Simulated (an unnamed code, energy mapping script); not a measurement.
# LiCoSe2 in the alpha-NaFeO2 structure: energy mapping under PBE+U (0.88 eV)

Aim: the exchange couplings of LiCoSe2 in the alpha-NaFeO2 structure from the energies of a few collinear orders, and the ordering temperature that they give.

Main program and level: unnamed code; PBE with U = 0.88 eV on Co d, ortho-atomic projectors; plane waves, U on orthogonalised atomic orbitals unless named otherwise, collinear spin, no spin–orbit coupling.

### Step 1. Set-up

Symmetry: R-3m, No. 166, trigonal system. Conventional cell: a = 3.690 Å, b = 3.690 Å, c = 17.834 Å, α = 90.00°, β = 90.00°, γ = 120.00°. Nearest to Li lie 6 Se at 2.64 Å. Nearest to Co lie 6 Se at 2.55 Å. Se has 3 Co at 2.55 Å and 3 Li at 2.64 Å nearest. alpha-NaFeO2 prototype, lattice guessed from radii. Farther neighbours and most contacts between anions are not listed.

Structure file:

```cif
data_structure
_symmetry_space_group_name_H-M 'P 1'
_symmetry_Int_Tables_number 1
_cell_length_a 6.3149
_cell_length_b 6.3149
_cell_length_c 6.3149
_cell_angle_alpha 33.974
_cell_angle_beta 33.974
_cell_angle_gamma 33.974
_cell_volume 70.09
loop_
_atom_site_label
_atom_site_type_symbol
_atom_site_fract_x
_atom_site_fract_y
_atom_site_fract_z
_atom_site_occupancy
Li1 Li 0.00000 0.00000 0.00000 1
Co2 Co 0.50000 0.50000 0.50000 1
Se3 Se 0.24546 0.24546 0.24546 1
Se4 Se 0.75454 0.75454 0.75454 1
```

This cell was built for the study (alpha-NaFeO2 prototype, lattice guessed from radii), not taken from an experiment; the compound need not form in this structure.

The cell was relaxed beforehand in the unnamed code under PBEsol with U = 3.5 eV on Co d, ortho-atomic projectors, D3(BJ) dispersion, from parallel moments.

A Hubbard U penalises fractional filling of the shell. It raises the cost of virtual hops to the neighbours, so couplings that rest on such hops usually weaken.

### Step 2. Which atoms carry moments

One run in the crystal's own cell, under PBE with U = 2.8 eV on Co d, ortho-atomic projectors, shows which elements keep a moment. Transition or f elements with 0.3 μB or more enter the spin model; moments induced on other atoms do not.

Contents of input.yaml:

```yaml
crystal:
  lattice:
    - [1.844920076, 1.065165103, 5.94475549]
    - [-1.844920076, 1.065165103, 5.94475549]
    - [0.0, -2.130330205, 5.94475549]
  atoms:
    - { symbol: Li, position: [0.0, 0.0, 0.0] }
    - { symbol: Co, position: [0.5, 0.5, 0.5], spin: 3.0 }
    - { symbol: Se, position: [0.24545844, 0.24545844, 0.24545844] }
    - { symbol: Se, position: [0.75454156, 0.75454156, 0.75454156] }
magnetization:
  spin_polarized: true
kpoints:
  mp_grid: { grid: [8, 8, 8] }
hamiltonian:
  xc: pbe
  hubbard:
    sites: [{ species: Co, l: d, u_eff: 2.8 }]
    projectors: ortho-atomic
scf:
  occupations: { method: fermi_dirac, width: 0.05 }
output:
  eigenvalues: true
```

Run with:

```bash
> dft run input.yaml --threads 4 --pin off --max-ram 8192MiB --backend cpu --events-out ev --progress --plain --runs-dir out
```

Numbers of over 12 decimals in the logs are rounded to 6 here.

The program printed:

```text
basis.fft_grid_basis auto: the FFT boxes are laid along the combinations [[1, 0, -1], [0, 1, -1], [0, 0, 1]] of the cell's own vectors, 3.690, 3.690 and 6.315 Å long. The dense box has 25×25×45 points. Along the cell's own vectors, as sized, it would have 45×45×45, 3.24 times as many. Of the 12 symmetry operations that the crystal satisfies within crystal.symmetry.tolerance (time reversal apart; of a slab, those that [...]
Engine: dft, aarch64-unknown-linux-gnu
Pseudopotentials: kind: paw
Pseudopotential: Li, paw, valence charge 3, recommended cutoff 420 eV (normal), Li.paw
Pseudopotential: Co, paw, valence charge 17, recommended cutoff 420 eV (normal), Co.paw
Pseudopotential: Se, paw, valence charge 16, recommended cutoff 420 eV (normal), Se.paw
Functional definition: PBE
  parameter kappa = 0.804
  parameter beta = 0.066725
  exchange = pbe_x(kappa = kappa, mu = beta*pi^2/3)
  correlation = pbe_c(beta = beta)
Crystal: 4 atoms, lattice volume = 70.094 Å³
Basis set: ecut = 420 eV, 1375 PW (Γ), FFT grids on a1−a3, a2−a3, a3
Bands: 33, of which v1, the nominal top of the filled ones, is band 26 counted from 1 (25 counted from 0)
Symmetry: 12 space group operations
Space group: R-3m (ITA 166), of the structure as read, at distance tolerance 4.1e-5 Å
Magnetic group: BNS 166.97 (UNI 1327), of the structure as read, at distance tolerance 4.1e-5 Å
k-points: 65 of 512
Non-local potential: Li, projectors of the file, l = 0: 3, l = 1: 2, l = 2: 1
Non-local potential: Co, projectors of the file, l = 0: 3, l = 1: 2, l = 2: 3, l = 3: 1
Non-local potential: Se, projectors of the file, l = 0: 2, l = 1: 2, l = 2: 3, l = 3: 1
PAW form: soft (Blöchl's): semilocal exchange-correlation on the pseudo side does not see the compensation charge
PAW one-centre angular grid: Li, 110 points (default); XC on 64 Gauss nodes
PAW one-centre angular grid: Co, 590 points (default); XC on 64 Gauss nodes
PAW one-centre angular grid: Se, 590 points (default); XC on 64 Gauss nodes
Initial density: superposition of atomic densities (chi_scale 0.1, normalization cell, long waves kept (reshape's long-wave potential 0.02 eV rms))
Starting moments: Σ|m| = 3 μB on 1 of 4 sites
Initial wavefunctions: pseudopotential atomic-orbital guess
Functional: x = pbe(κ = 0.804, μ = 0.219515), c = pbe(β = 0.066725)
SCF iter   1: F=—  HF=-16275.058793 eV  |F-HF|=—  |Δ(HF+E_count)|=         —  Δρ=3.02e-1 (↑4.94e-2 ↓3.02e-1)  dr2=7.30e1  dr2_m=1.13e1  M=0.538 μB ∫|m|=0.588 μB  β_m=0.30  ethr=3.10e-3  ⟨swp⟩=5.7  Hψ=15891  notcnv=0
preconditioner: auto → Kerker (q_TF=auto, 2.596 Å⁻¹)  [metal: Δε(μ)=0.008 eV  Ē_g=10.558 eV  σ=0.050 eV  W_gap=0.04  n_scr=22 (ndim 8)  ℏωp=20.8 eV  f_vac=0.000  D(μ)=2.07/eV (n_scr^D=16)]
[...]
SCF 2 converged in 8 iterations: F = -16269.481526 eV  dr2 = 1.40e-8
[...]
spin=Collinear: Kerker preconditioning applied to the charge; magnetization (m = ρ↑ − ρ↓) channel mixes plain (no charge-response kernel on spin).
[...]
SCF 3 converged in 2 iterations: F = -16269.481526 eV  dr2 = 3.71e-9
Symmetry: 4 space group operations
k-points: 150 of 512
[...]
eigensolver tolerance schedule calibrated: the retry pair's looser diagonalisation under-reported the residual by θ = 0.64 (0.11/decade); ethr = c·dr2/N_el runs at the constant in force after the calibration composes with the one it found (an armed cap, an earlier calibration), c = 8.5e-2
spin=Collinear: Kerker preconditioning applied to the charge; magnetization (m = ρ↑ − ρ↓) channel mixes plain (no charge-response kernel on spin).
[...]
an SCF along what the orbitals of the run's state read of its open shells (or to have them read: on a GPU, or by another smearing), with 8 of the crystal's symmetry operations given up (150 k-points in place of 65), reached no lower state that the run goes on to. This is no proof of a minimum
SCF converged after 2 iterations
Magnetization: 2.0342 μB (27.0171 up, 24.9829 down)
Absolute magnetization: 2.5475 μB (∫|ρ↑−ρ↓|, with the PAW one-centre terms)
Spin contamination: 0.3171 ħ² per cell (⟨S²⟩ above its minimum at these occupations)
Per-site moments (μB) at R_I (Å): [(0.023557, 1.090934), (2.184887, 1.052714), (-0.090416, 1.052714), (-0.090416, 1.052714)]
Free energy (F): -16269.481526 eV
Harris-Foulkes:  -16269.481526 eV  (|F-HF|=3.02e-9)
Internal energy: -16269.464629 eV  (E = F + TS)
E sigma→0 (E₀):  -16269.473078 eV
Entropy (-TS):   -0.016896 eV (-4.224 meV/atom)
Fermi energy:    9.051284 eV
--- Per-component energies (eV) ---
  E_band       = -1207.215616
  E_kinetic    = 706.038551
  E_local      = -9042.528806  (includes V_loc(G=0)·N_el)
  E_nonlocal   = -762.852707
  E_hartree    = 4190.069280
  E_xc         = -376.087898
  E_vxc        = -412.604612  (∫ρ·V_xc dr)
  E_hubbard    = 0.910870  (on-site DFT+U / exact-exchange correction)
  E_vhub       = -8.740424  (the Hubbard potential's part of the band-sum identity)
  E_paw        = -5361.499474  (= ΣΔE_a)
  E_vpaw       = -66.663003  (= ΣTr[D̂ρ^β])
  E_aug_tail   = -0.001176  (compensation charges beyond the density's cutoff)
  E_ewald      = -5623.513269
  E_smearing   = -0.016896  (= −TS)
  E_closure    = 0.000000  (closes the sum)
  Σ components = -16269.481526   (vs F -16269.481526, Δ=0.00e0)
--- Band table (eV; the first three rows and the last of 130) ---
  k-point 0 ↑: bands = [... 22 lower, 5.5122, 9.1206, 9.1206, 9.2760, 9.7177, 9.7177, 13.3503, 13.3682, ... 3 higher]
  k-point 1 ↑: bands = [... 22 lower, 5.5074, 8.1887, 8.7440, 8.9157, 9.3112, 9.5157, 14.0082, 14.2621, ... 3 higher]
  k-point 2 ↑: bands = [... 22 lower, 5.5401, 6.7421, 7.4110, 8.3526, 9.1609, 9.2167, 13.7174, 15.4175, ... 3 higher]
  k-point 64 ↓: bands = [... 22 lower, 7.1223, 8.8303, 8.8303, 10.2713, 11.3091, 11.3091, 14.3520, 14.5148, ... 3 higher]
Occupation matrices written to <dir>
```

Elapsed: 63 s, on 4 threads of Arm Neoverse V2, shared host; peak memory 1.9 GiB; 4 min of CPU time.

In the SCF lines HF is the Harris–Foulkes energy and dr2 the Hartree energy of the density residual, in eV; the loop may stop once dr2 is under the threshold and the program's other checks hold. Hψ counts applications of the Hamiltonian.

Spin moment in the sphere by atom:

```tsv
atom	spin moment in the sphere (μB)
Li1	0.02
Co2	2.18
Se3	-0.09
Se4	-0.09
```

The run ends ferromagnetic; Co carries the moments.

### Step 3. One set of occupation matrices for all orders

A corrected shell can settle in several orbital fillings. One parallel run, with an occupation width a fifth wider than the orders use, therefore is to supply the occupation matrices. All orders start from them.

input.yaml, the sections that differ from step 2:

```yaml
kpoints:
  mp_grid: { grid: [10, 10, 10] }
hamiltonian:
  xc: pbe
  hubbard:
    sites: [{ species: Co, l: d, u_eff: 0.88 }]
    projectors: ortho-atomic
scf:
  occupations: { method: fermi_dirac, width: 0.06 }
# crystal, magnetization, output: as in step 2
```

The program printed:

```text
[...]
Crystal: 4 atoms, lattice volume = 70.094 Å³
Basis set: ecut = 420 eV, 1375 PW (Γ), FFT grids on a1−a3, a2−a3, a3
Bands: 33, of which v1, the nominal top of the filled ones, is band 26 counted from 1 (25 counted from 0)
Symmetry: 12 space group operations
[...]
k-points: 116 of 1000
[...]
Starting moments: Σ|m| = 3 μB on 1 of 4 sites
[...]
SCF iter   1: F=—  HF=-16276.777926 eV  |F-HF|=—  |Δ(HF+E_count)|=         —  Δρ=3.06e-1 (↑4.83e-2 ↓3.06e-1)  dr2=7.39e1  dr2_m=1.18e1  M=0.484 μB ∫|m|=0.534 μB  β_m=0.30  ethr=3.10e-3  ⟨swp⟩=5.6  Hψ=28143  notcnv=0
[...]
SCF iter  30: F=-16270.392718 eV  HF=-16270.392718 eV  |F-HF|=4.41e-9  |Δ(HF+E_count)|=   1.59e-9  Δρ=1.70e-6 (↑1.30e-6 ↓1.70e-6)  dr2=5.66e-9  dr2_m=3.62e-11  M=0.000 μB ∫|m|=0.000 μB  ethr=1.49e-10  ⟨swp⟩=1.0  Hψ=16044  notcnv=0
SCF 1 converged in 30 iterations: F = -16270.392718 eV  dr2 = 5.66e-9
[...]
Symmetry: 1 space group operations
k-points: 504 of 1000 (time reversal used)
[...]
an SCF from ferromagnetic starting moments (0.00, 3.00, 0.00, 0.00 Bohr magnetons, atom by atom) was given up at its iteration 15, 0.07 meV above the state that the run had reached, since its moments had collapsed: that state stands; the SCF set out from the atoms and, under a Hubbard term, can stand on another filling of the shells than the run's state, so that by this SCF it is not known whether that order lies lower
Symmetry: 6 space group operations
k-points: 172 of 1000
[...]
spin=Collinear: Resta preconditioning applied to the charge; magnetization (m = ρ↑ − ρ↓) channel mixes plain (no charge-response kernel on spin).
[...]
WARN: the starting moments were not kept: the SCF closed with an absolute magnetisation of 4.2e-5 μB, where they sum to 3 μB in size (1 site). That is at most 0.1 of that sum. Measured as dr2_m measures the in/out step, that magnetisation stands 1.1e-9 eV from none, at or under the dr2_threshold of 1.0e-7 eV: it is no larger than a step whose dr2_m would equal this threshold. The system may hold no moment; this SCF s [...]
SCF converged after 30 iterations
Magnetization: 0.0000 μB (26.0000 up, 26.0000 down)
Absolute magnetization: 0.0000 μB (∫|ρ↑−ρ↓|, with the PAW one-centre terms)
[...]
Per-site moments (μB) at R_I (Å): [(-6.073975848190261e-7, 1.090934), (2.087929532281502e-5, 1.052714), (-6.24229821761897e-6, 1.052714), (-6.242298217839916e-6, 1.052714)]
Free energy (F): -16270.392718 eV
[...]
Internal energy: -16270.387383 eV  (E = F + TS)
E sigma→0 (E₀):  -16270.390051 eV
Entropy (-TS):   -0.005335 eV (-1.334 meV/atom)
Fermi energy:    9.190104 eV
[...]
--- Band table (eV; the first three rows and the last of 232) ---
  k-point 0 ↑: bands = [... 22 lower, 8.0745, 8.9933, 8.9933, 9.1318, 10.5194, 10.5194, 13.4665, 13.5175, ... 3 higher]
  k-point 1 ↑: bands = [... 22 lower, 8.0034, 8.6665, 8.9878, 9.0568, 10.0715, 10.3796, 14.0173, 14.0975, ... 3 higher]
  k-point 2 ↑: bands = [... 22 lower, 7.9074, 8.2356, 8.6137, 8.8770, 9.9123, 10.1301, 14.1200, 15.1621, ... 3 higher]
  k-point 115 ↓: bands = [... 22 lower, 7.8462, 8.2841, 8.8018, 8.8018, 10.6001, 10.6001, 14.3337, 14.3800, ... 3 higher]
Occupation matrices written to <dir>
```

It took 2.1 min on 4 threads; peak memory 2.3 GiB.

This step gave:

* final state: non-magnetic
* electrons in the corrected shells: 7.837 e
* largest moment: 0 μB

### Step 4. Parallel start in cell A (8 atoms)

The parallel order is the zero of energy for this cell and mesh.

Contents of input.yaml:

```yaml
crystal:
  lattice:
    - [3.689840152, 0.0, 0.0]
    - [-1.844920076, 1.065165103, 5.94475549]
    - [0.0, -6.390990616, 0.0]
  atoms:
    - { symbol: Li, position: [0.5, 0.0, 0.5] }
    - { symbol: Li, position: [0.0, 0.0, 0.0] }
    - { symbol: Co, position: [0.25, 0.5, 0.75], spin: 3.0 }
    - { symbol: Co, position: [0.75, 0.5, 0.25], spin: 3.0 }
    - { symbol: Se, position: [0.86818766, 0.73637532, 0.62272922] }
    - { symbol: Se, position: [0.36818766, 0.73637532, 0.12272922] }
    - { symbol: Se, position: [0.63181234, 0.26362468, 0.87727078] }
    - { symbol: Se, position: [0.13181234, 0.26362468, 0.37727078] }
magnetization:
  spin_polarized: true
kpoints:
  mp_grid: { grid: [9, 9, 5] }
hamiltonian:
  xc: pbe
  hubbard:
    sites:
      - { species: Co, l: d, u_eff: 0.88 }
      - { site: 2, l: d, u_eff: 0.88, starting_ns: [{ spin: up, occupation_matrix: co2_major }, { spin: down, occupation_matrix: co2_minor }] }
      - { site: 3, l: d, u_eff: 0.88, starting_ns: [{ spin: up, occupation_matrix: co2_major }, { spin: down, occupation_matrix: co2_minor }] }
    projectors: ortho-atomic
    occupation_matrices:
      co2_major:
        matrix:
          - [0.973, 0.0, 0.0, 0.0, 0.0]
          - [0.0, 0.649, 0.0, 0.0, 0.221]
          - [0.0, 0.0, 0.649, 0.221, 0.0]
          - [0.0, 0.0, 0.221, 0.823, 0.0]
          - [0.0, 0.221, 0.0, 0.0, 0.823]
      co2_minor:
        matrix:
          - [0.973, 0.0, 0.0, 0.0, 0.0]
          - [0.0, 0.649, 0.0, 0.0, 0.221]
          - [0.0, 0.0, 0.649, 0.221, 0.0]
          - [0.0, 0.0, 0.221, 0.823, 0.0]
          - [0.0, 0.221, 0.0, 0.0, 0.823]
scf:
  occupations: { method: fermi_dirac, width: 0.05 }
output:
  eigenvalues: true
  write_density: true
  write_potential: true
  elf: true
  volumetric_format: npy
```

The program printed:

```text
[...]
Crystal: 8 atoms, lattice volume = 140.188 Å³
Basis set: ecut = 420 eV, 2755 PW (Γ)
Bands: 66, of which v1, the nominal top of the filled ones, is band 52 counted from 1 (51 counted from 0)
Symmetry: 8 space group operations
[...]
k-points: 115 of 405
[...]
Starting moments: Σ|m| = 6 μB on 2 of 8 sites
[...]
SCF iter   1: F=—  HF=-32554.229278 eV  |F-HF|=—  |Δ(HF+E_count)|=         —  Δρ=3.08e-1 (↑4.77e-2 ↓3.08e-1)  dr2=1.49e2  dr2_m=2.41e1  M=0.868 μB ∫|m|=0.975 μB  β_m=0.30  ethr=3.10e-3  ⟨swp⟩=5.8  Hψ=51402  notcnv=0  defer=85
[...]
SCF iter  35: F=-32540.783851 eV  HF=-32540.783851 eV  |F-HF|=1.49e-10  |Δ(HF+E_count)|=  7.93e-10  Δρ=3.32e-7 (↑3.32e-7 ↓2.58e-7)  dr2=2.38e-11  dr2_m=8.95e-11  M=0.000 μB ∫|m|=0.000 μB  ethr=1.65e-12  ⟨swp⟩=1.1  Hψ=34422  notcnv=0
[...]
SCF 1 converged in 35 iterations: F = -32540.783851 eV  dr2 = 2.38e-11
[...]
SCF converged after 35 iterations
Magnetization: 0.0000 μB (52.0000 up, 52.0000 down)
Absolute magnetization: 0.0002 μB (∫|ρ↑−ρ↓|, with the PAW one-centre terms)
[...]
Per-site moments (μB) at R_I (Å): [(-1.0134002570284232e-7, 1.090934), (-1.0134002572608865e-7, 1.090934), (3.711468701175787e-6, 1.052714), (3.711468701178726e-6, 1.052714), (-1.0863372745690856e-6, 1.052714), (-1.0863372744439463e-6, 1.052714), (-1.0863372746488471e-6, 1.052714), (-1.0863372745274885e-6, 1.052714)]
Free energy (F): -32540.783851 eV
[...]
Internal energy: -32540.778505 eV  (E = F + TS)
E sigma→0 (E₀):  -32540.781178 eV
Entropy (-TS):   -0.005346 eV (-0.668 meV/atom)
Fermi energy:    9.186479 eV
[...]
--- Specified on-site occupations, and those of the state reported ---
  electrons in the specified blocks: 15.6680 specified, 15.6725 found
  site 2 (l=d) ↓: largest change of an orbital's occupation 0.0011; electrons 3.9170 specified, 3.9181 found; spectral distance 0.0015
[...]
site 2 (l=d) ↑: largest change of an orbital's occupation 0.0010; electrons 3.9170 specified, 3.9181 found; spectral distance 0.0015
[...]
--- Band table (eV; the first three rows and the last of 230) ---
  k-point 0 ↑: bands = [... 48 lower, 8.2292, 8.9940, 8.9940, 9.1327, 9.6725, 9.8926, 10.5187, 10.5188, ... 10 higher]
  k-point 1 ↑: bands = [... 48 lower, 8.3420, 8.6663, 8.9881, 9.0575, 9.7606, 9.9099, 10.0708, 10.3788, ... 10 higher]
  k-point 2 ↑: bands = [... 48 lower, 8.4776, 8.5999, 8.6127, 8.8767, 9.9054, 9.9117, 9.9739, 10.1293, ... 10 higher]
  k-point 114 ↓: bands = [... 48 lower, 8.1566, 8.1815, 8.2468, 8.2499, 9.8956, 10.0788, 10.2712, 10.3501, ... 10 higher]
Occupation matrices written to <dir>
```

Run time: 91 s. Hardware: 4 threads; peak memory 1.8 GiB.

No atom keeps a moment above 0.05 μB.

The run ends non-magnetic, not as typed: a moment turned or collapsed in the SCF or in the program's search for a lower state.

ELF in the ac plane at fractional y = 0.000, with atoms of Li within 0.2 Å of it. It is the smooth field of the valence electrons, not physical close to the nuclei.

Values in units of 1e-1, 24 rows by 14 columns, each cell a mean:
```
9.5 8.2 2.5 0.2 0.7 1.2 1.3 1.3 1.3 1.1 0.6 0.4 4.0 8.9
5.3 3.2 0.5 0.4 1.2 1.9 2.2 2.3 2.2 1.7 1.0 0.3 1.0 3.9
0.5 0.3 0.3 0.8 1.7 2.7 3.3 3.5 3.2 2.4 1.5 0.6 0.2 0.3
0.6 0.6 0.7 1.1 1.7 2.8 3.8 4.1 3.6 2.5 1.6 0.9 0.7 0.6
1.6 1.4 1.1 1.0 1.4 2.4 3.5 3.8 3.2 2.1 1.3 1.0 1.1 1.5
2.7 2.2 1.4 1.0 1.2 1.8 2.7 3.0 2.5 1.6 1.1 1.1 1.6 2.3
3.7 3.1 2.0 1.2 1.0 1.2 1.7 1.9 1.5 1.1 1.0 1.4 2.3 3.3
4.1 3.6 2.5 1.4 1.0 0.8 0.8 0.8 0.8 0.8 1.0 1.7 2.8 3.7
3.8 3.4 2.6 1.5 0.7 0.3 0.2 0.1 0.2 0.4 0.9 1.8 2.9 3.6
2.6 2.4 1.9 1.0 0.3 0.5 2.6 3.8 1.9 0.3 0.4 1.3 2.1 2.4
1.5 1.4 1.3 0.5 0.2 3.1 8.5 9.3 7.4 1.8 0.3 0.7 1.3 1.5
1.0 1.0 0.9 0.3 0.3 5.6 9.8 9.9 9.2 3.7 0.3 0.5 1.0 1.1
1.3 1.3 1.2 0.5 0.2 3.9 9.2 9.5 8.3 2.3 0.3 0.6 1.2 1.4
2.3 2.2 1.8 0.9 0.3 0.9 4.1 5.4 3.1 0.5 0.3 1.2 1.9 2.2
3.5 3.2 2.5 1.4 0.6 0.2 0.4 0.5 0.3 0.3 0.7 1.8 2.7 3.3
4.1 3.6 2.6 1.5 0.9 0.7 0.6 0.7 0.6 0.7 1.0 1.8 2.9 3.8
3.8 3.2 2.2 1.3 1.0 1.1 1.5 1.6 1.4 1.1 1.0 1.5 2.4 3.4
3.0 2.5 1.6 1.1 1.1 1.6 2.4 2.7 2.2 1.4 1.1 1.2 1.8 2.7
1.9 1.6 1.1 1.0 1.4 2.3 3.3 3.7 3.1 2.0 1.3 1.0 1.2 1.7
0.8 0.8 0.8 1.1 1.7 2.8 3.8 4.1 3.5 2.5 1.5 0.9 0.8 0.8
0.1 0.2 0.4 0.9 1.8 2.8 3.6 3.8 3.4 2.6 1.6 0.7 0.3 0.2
3.7 1.9 0.4 0.5 1.3 2.1 2.5 2.6 2.4 1.9 1.1 0.3 0.6 2.5
9.2 7.4 1.9 0.2 0.8 1.3 1.5 1.5 1.4 1.2 0.6 0.3 3.3 8.2
9.9 9.4 3.7 0.1 0.5 0.9 1.0 1.1 1.0 0.9 0.5 0.5 5.6 9.5
```
Columns run along a (3.7 Å), rows up along c (6.4 Å). Atoms in or near the plane, at fractional coordinates: Li at (0.50, 0.50), Li at (0.00, 0.00).

[end of part 1 of 2]

[Logs and program files are shortened in this print: banners, set-up blocks, solver, clock and traceback lines can be left out without a mark of their own.]

[Logs are printed without paths, hosts, clocks, repeated set-up lines and the standing remarks that a program may print on its own settings, such as how far it seeks lower states.]

[Hosts, paths, dates, database ids (printed as entryN), source tags and the programs' standing remarks are cut or masked in the printed files.]

[Where a cell is said to come from a database of computed structures, the database is the Materials Project.]
